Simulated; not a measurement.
# Phonon-limited resistivity of YZrCN (ZrC-YN rocksalt ordered along 111), part 2 of 4

How good a conductor is YZrCN (ZrC-YN rocksalt ordered along 111) when only phonons scatter, and how much computing does the answer need?

DFT PBEsol, scalar-relativistic, plane waves, PAW.

So far. Step 2 (Rough relaxation): The largest force is now 0.034 eV/Å and the largest stress component 0.083 GPa. Step 3 (Relaxing cell and atoms): The largest force is now 0.0010 eV/Å and the largest stress component 0.012 GPa. The relaxed cell has a = 3.357, c = 16.635 Å (conventional setting).

The structure was built from a prototype and need not be the compound's stable phase.

### 4. Tight relaxation

Residual forces and stress shift phonon frequencies, so the cell is relaxed again, with tight thresholds and the mesh and smearing of this input.

Input file input.yaml:

```yaml
crystal:
  lattice:
    - [4.7838637352, 2.4102918961, 2.4102918961]
    - [2.4102918961, 4.7838637352, 2.4102918961]
    - [2.4102918961, 2.4102918961, 4.7838637352]
  atoms:
    - { symbol: Zr, position: [-0.0009564435, -0.0009564435, -0.0009564435] }
    - { symbol: "Y", position: [0.4984959113, 0.4984959113, 0.4984959113] }
    - { symbol: C, position: [0.2575927879, 0.2575927879, 0.2575927879] }
    - { symbol: "N", position: [0.7448677444, 0.7448677444, 0.7448677444] }
kpoints:
  mp_grid: { grid: [9, 9, 9] }
hamiltonian:
  xc: pbesol
scf:
  occupations: { method: methfessel_paxton, width: 0.2 }
output:
  forces: true
  stress: true
  eigenvalues: true
relax:
  adjacent_minimum: "off"
  f_tol: 0.001
  max_steps: 60
  cell: { stress_tol: 0.01 }
```

Command:

```console
$ dft run input.yaml --threads 4 --pin off --max-ram 16384MiB --backend cpu --events-out ev --progress --plain --runs-dir out
```

Numbers of over 12 decimals in the logs are rounded to 6 here.

Output:

```text
[the first part of the log is left out]
  E_aug_tail   = 0.000119  (compensation charges beyond the density's cutoff)
  E_ewald      = -2449.753106
  E_core_change = 0.363693  (= ΣΔE_core)
  E_smearing   = -0.000278  (= −TS)
  E_closure    = 0.000000  (closes the sum)
  Σ components = -8553.920372   (vs F -8553.920372, Δ=0.00e0)
--- Forces (eV/Å), atoms counted from 1 ---
  atom   1  Zr    -0.00006073    -0.00006073    -0.00006073
  atom   2  Y     -0.00005081    -0.00005081    -0.00005081
[...]
P = ⅓ Tr σ = 0.0013 GPa (0.013 kbar)
--- Band table (eV; the first three rows and the last of 85) ---
[...]
--- Relaxed structure (6 steps of the walk, 4 accepted, 1 SCFs on fresh bases) ---
[...]
cell:  # Å, volume = 54.1157 Å³
    - [4.782727, 2.408427, 2.408427]
    - [2.408427, 4.782727, 2.408427]
    - [2.408427, 2.408427, 4.782727]
  atoms:
    - { symbol: Zr, position: [-0.00108249, -0.00108249, -0.00108249] }
    - { symbol: Y, position: [0.498392, 0.498392, 0.498392] }
    - { symbol: C, position: [0.257700, 0.257700, 0.257700] }
    - { symbol: N, position: [0.744991, 0.744991, 0.744991] }
```

Run time: 18 s. Hardware: 4 threads of Arm Neoverse V2, shared host; peak memory 0.48 GiB.

Little changed from the start: no atom moved by 0.005 Å and no cell edge by 0.1 %.

This step gave:

* pressure: 0.001276 GPa

The largest force is now 6.6e-5 eV/Å and the largest stress component 0.0018 GPa, small enough for phonons.

### 5. Lattice stability: q 2×2×2, k 6×6×6

Couplings are defined for a stable lattice alone, so phonons come first.

Input file input.yaml:

```yaml
crystal:
  lattice:
    - [4.7827273923, 2.4084272604, 2.4084272604]
    - [2.4084272604, 4.7827273923, 2.4084272604]
    - [2.4084272604, 2.4084272604, 4.7827273923]
  atoms:
    - { symbol: Zr, position: [-0.0010824948, -0.0010824948, -0.0010824948] }
    - { symbol: "Y", position: [0.4983920956, 0.4983920956, 0.4983920956] }
    - { symbol: C, position: [0.2576995278, 0.2576995278, 0.2576995278] }
    - { symbol: "N", position: [0.7449908714, 0.7449908714, 0.7449908714] }
kpoints:
  mp_grid: { grid: [6, 6, 6] }
hamiltonian:
  xc: pbesol
scf:
  occupations: { method: methfessel_paxton, width: 0.2 }
output:
  eigenvalues: true
phonons:
  method: dfpt
  qmesh: [2, 2, 2]
  temperatures: { t_max: 1000, t_step: 50 }
  qpath:
    path:
      - [[0.0, 0.0, 0.0], [-0.5, -0.5, -0.5], [-0.5, -0.18705799, -0.81294201]]
      - [[-0.18705799, 0.18705799, -0.5], [0.0, 0.0, -0.5], [0.0, 0.0, 0.0], [0.0, 0.34352899, -0.34352899]]
      - [[-0.34352899, 0.0, -0.65647101], [-0.5, 0.0, -0.5], [0.0, 0.0, 0.0]]
    npoints: 10
```

Output:

```text
Warning: phonons: the dynamical matrix that this run interpolates holds no multipole term above the dipole-dipole one, and a site of this crystal is no centre of inversion, so its interpolated transverse optical and acoustic branches and sound speeds can stay off near Gamma, and the density of states and the thermodynamics with them. What a run solves at a wave vector of phonons.qpoints, Gamma apart, where the deck admits one, is free of this, and under fd what a larger phonons.supercell samples
[...]
Crystal: 4 atoms, lattice volume = 54.116 Å³
Basis set: ecut = 420 eV, 1075 PW (Γ), exchange–correlation on 80×80×80 points (8 copies of the dense FFT grid, shifted against one another)
Bands: 20, of which v1, the nominal top of the filled ones, is band 16 counted from 1 (15 counted from 0)
Symmetry: 6 space group operations
k-points: 32 of 216 (time reversal used)
[...]
SCF iter   1: F=—  HF=-8553.941322 eV  |F-HF|=—  |Δ(HF+E_count)|=         —  Δρ=1.49e-2  dr2=1.62e-1  ethr=1.77e-3  ⟨swp⟩=5.2  Hψ=2706  notcnv=0
[...]
SCF iter   9: F=-8553.907546 eV  HF=-8553.907546 eV  |F-HF|=0.00e0  |Δ(HF+E_count)|=  1.15e-10  S|Δr|=    0.00e0  Δρ=1.49e-7  dr2=5.97e-12  ethr=1.00e-12  ⟨swp⟩=4.0  Hψ=3269  notcnv=0
SCF 1 converged in 9 iterations: F = -8553.907546 eV  dr2 = 5.97e-12
[...]
SCF iter   1: F=—  HF=-8553.907546 eV  |F-HF|=—  |Δ(HF+E_count)|=         —  Δρ=2.11e-6  dr2=1.37e-9  ethr=2.57e-7  ⟨swp⟩=3.0  Hψ=4317  notcnv=0
eigensolver tolerance schedule: the retry pair's looser diagonalisation over-reported the residual by 60173.50 of it (diagonalisation noise at an unbounded share of the residual, at the tolerance the schedule requests for it); recorded, not acted on — ethr = c·dr2/N_el stays at c = 1.0e-1
[...]
SCF iter   2: F=—  HF=-8553.907546 eV  |F-HF|=—  |Δ(HF+E_count)|=   1.72e-7  S|Δr|=    0.00e0  Δρ=1.45e-6  dr2=8.01e-10  ethr=4.28e-12  ⟨swp⟩=3.1  Hψ=1616  notcnv=0
[...]
SCF iter   6: F=-8553.907546 eV  HF=-8553.907546 eV  |F-HF|=3.64e-12  |Δ(HF+E_count)|=  5.46e-12  S|Δr|=    0.00e0  Δρ=6.13e-8  dr2=1.28e-12  ethr=1.00e-12  ⟨swp⟩=2.0  Hψ=1277  notcnv=0
SCF 2 converged in 6 iterations: F = -8553.907546 eV  dr2 = 1.28e-12
phonons: the bands overlap, so this run is a metal and interpolates without the dipole-dipole term. If the crystal is really an insulator or semiconductor, its LO-TO splitting is missing
NSCF: frozen V_eff on 32 k-points
[...]
DFPT response loops at q = (0, 0, 0) (fractional): preconditioner auto → Kerker (q_TF=auto, 2.500 Å⁻¹) (partly filled bands, converged f_vac=0.000); β = 1.00, the filter's whole step (`scf.mixing.beta` (0.50) is not read by the response loops under this deck's `scf.mixing.preconditioner`; to damp them name `kerker` or `kerker_dos`, under which they read `scf.mixing.beta`, and type it under 1.00, their step now; both keys bind the ground state too); Broyden in place of MSR1
[...]
SCF converged after 9 iterations
Stability not checked: this state was not tested for a lower state beside it, because cold or Methfessel-Paxton smearing, or corrected tetrahedra, fill the levels in a way that the test cannot read (fill_not_monotonic; see scf.lower_state_search)
Free energy (F): -8553.907546 eV
[...]
Internal energy: -8553.910254 eV  (E = F + TS)
E sigma→0 (E₀):  -8553.908223 eV
Entropy (-TS):   0.002708 eV (0.677 meV/atom)
Fermi energy:    13.559394 eV
[...]
--- Band table (eV; the first three rows and the last of 32) ---
  k-point 0: bands = [... 12 lower, 10.5424, 13.7502, 14.0025, 14.0025, 15.5186, 15.5186, 15.5577, 17.5774]
  k-point 1: bands = [... 12 lower, 10.7395, 12.1559, 13.1081, 13.3179, 15.2415, 16.5611, 16.5819, 17.5958]
  k-point 2: bands = [... 12 lower, 10.9826, 11.4904, 12.2336, 12.8032, 15.0496, 16.5545, 17.8565, 18.0954]
  k-point 31: bands = [... 12 lower, 10.9454, 11.2225, 12.8027, 12.8027, 16.2558, 16.2558, 16.3313, 16.6995]
--- Phonons (Γ-DFPT): 4 representative perturbations + reference (Σ response iterations 12) ---
  ASR residual: 4.163e-5 → 0.000e0 eV/Å²; symmetrization residual: 1.318e-6 eV/Å²
  ASR residual per site (eV/Å²): 2.30e-5 1.10e-5 2.53e-5 4.16e-5
  Γ frequencies (cm⁻¹): 0.00 0.00 0.00 157.63 157.63 262.48 262.48 263.59 312.72 454.58 454.58 616.72
--- Phonons (arbitrary-q DFPT): 4 irreducible q on the 2×2×2 mesh ---
  q = [0.0000, 0.0000, 0.0000] (star 1, of the zone-centre solve; hermiticity 2.71e-7, symmetrization 2.38e-14): -0.00 0.00 0.00 157.63 157.63 262.48 262.48 263.59 312.72 454.58 454.58 616.72
  q = [0.0000, 0.0000, -0.5000] (star 3, 8 solved perturbations in 720 linear systems a pass and spin channel, the states on 112 of 216 k-point pairs; hermiticity 1.72e-5, symmetrization 4.20e-6): 148.59 180.52 195.43 202.65 258.08 270.09 380.77 433.44 444.33 479.46 511.21 599.22
[...]
q = [-0.5000, -0.5000, -0.5000] (star 1, 4 solved perturbations on 68 of 216 k-point pairs; hermiticity 3.53e-5, symmetrization 1.69e-5): 108.11 108.11 132.17 132.17 205.49 215.65 339.04 339.04 435.41 435.41 491.19 602.76
  sum rule: each row above includes the acoustic sum rule's correction from the zone centre's row sums; it moved no ω² by more than (0.99 cm⁻¹)²
  mesh force constants: q→R imaginary residual 0.00e0; ASR residual 4.163e-5 → 0.000e0 eV/Å²; symmetrization residual 1.421e-14 eV/Å²
  interpolated dispersion: 73 rows × 12 modes
  density of states and harmonic sums: on the 22×22×22 q-mesh, interpolated from the force constants of a 2×2×2 supercell (no non-analytic term)
  largest difference from the sums on the solved wave vectors: F 4.62e-2 eV, S 7.85e-5 and C_V 3.23e-5 eV/K
  zero-point energy: 0.241743 eV/cell   skipped modes (ω ≤ 0): 3   left out of the sums: 2.35e-5 of the cell's modes: C_V's classical limit lies that fraction below 3 k_B per atom; for a crystal, a wire or a layer, F and S can be off by more, and a phonons.interpolated_qmesh denser along its periods is the remedy for the sampling
```

The job ended after 90 s (4 threads; peak memory 0.77 GiB).

Numbers from this step:

| Property | Result |
| --- | --- |
| zero point energy | 0.2417 eV/cell |
| share of imaginary modes in the plain interpolation between solved wavevectors | 0 |
| highest frequency, solved or plainly interpolated | 621.8 cm⁻¹ |
| Debye temperature (second moment) | 661 K |

Solved on the 2×2×2 mesh alone; all other wavevectors are interpolated. The phonon branches at the labelled points (cm⁻¹):

```tsv
point	branch 1	branch 2	branch 3	branch 4	branch 9	branch 10	branch 11	branch 12
Γ	0	0	0	158	313	455	455	617
halfway	69	69	116	150	382	448	448	619
T	108	108	132	132	435	435	491	603
halfway	137	150	183	184	428	441	526	556
H2	167	181	205	222	439	512	523	551
jump to H0	167	181	205	222	439	512	523	551
halfway	162	179	210	225	467	489	511	574
L	149	180	195	203	444	480	511	599
halfway	115	129	158	189	417	428	505	562
Γ	0	0	0	158	313	455	455	617
halfway	104	163	173	209	432	444	516	539
S0	166	183	203	235	441	517	522	547
jump to S2	166	183	203	235	441	517	522	547
halfway	162	163	189	204	431	466	515	599
F	135	159	182	194	438	449	512	622
halfway	111	114	171	194	415	422	506	554
Γ	0	0	0	158	313	455	455	617
```

Lowest modes at the softest wavevector of the mesh. The modes at q = (0.500, 0.500, 0.500) (shares of kinetic energy by element, %):

```tsv
mode	frequency (cm⁻¹)	Zr %	Y %	C %	N %
1	108.1	71	26	3	0
2	108.1	71	26	3	0
3	132.2	25	70	0	4
4	132.2	25	70	0	4
5	205.5	63	31	6	1
6	215.7	30	66	0	4
```

Displacements in mode 2 (108.1 cm⁻¹), the largest set to 1, in the home cell:
```
Zr1 -0.71  1.00 -0.29
Y2  -0.43  0.61 -0.18
C3   0.40 -0.56  0.16
N4   0.00  0.00  0.00
```

Displacements in mode 6 (215.7 cm⁻¹), the largest set to 1, in the home cell:
```
Zr1  0.67  0.67  0.67
Y2  -1.00 -1.00 -1.00
C3  -0.01 -0.01 -0.01
N4   0.62  0.62  0.62
```

Among the solved wavevectors the lowest mode, translations apart, is 108 cm⁻¹, so these are real on this k mesh.

(Part 2 of 4 ends here.)

[Logs are printed without paths, hosts, clocks, repeated set-up lines and the standing remarks that a program may print on its own settings, such as how far it seeks lower states.]

[Hosts, paths, dates, database ids (printed as entryN), source tags and the programs' standing remarks are cut or masked in the printed files.]
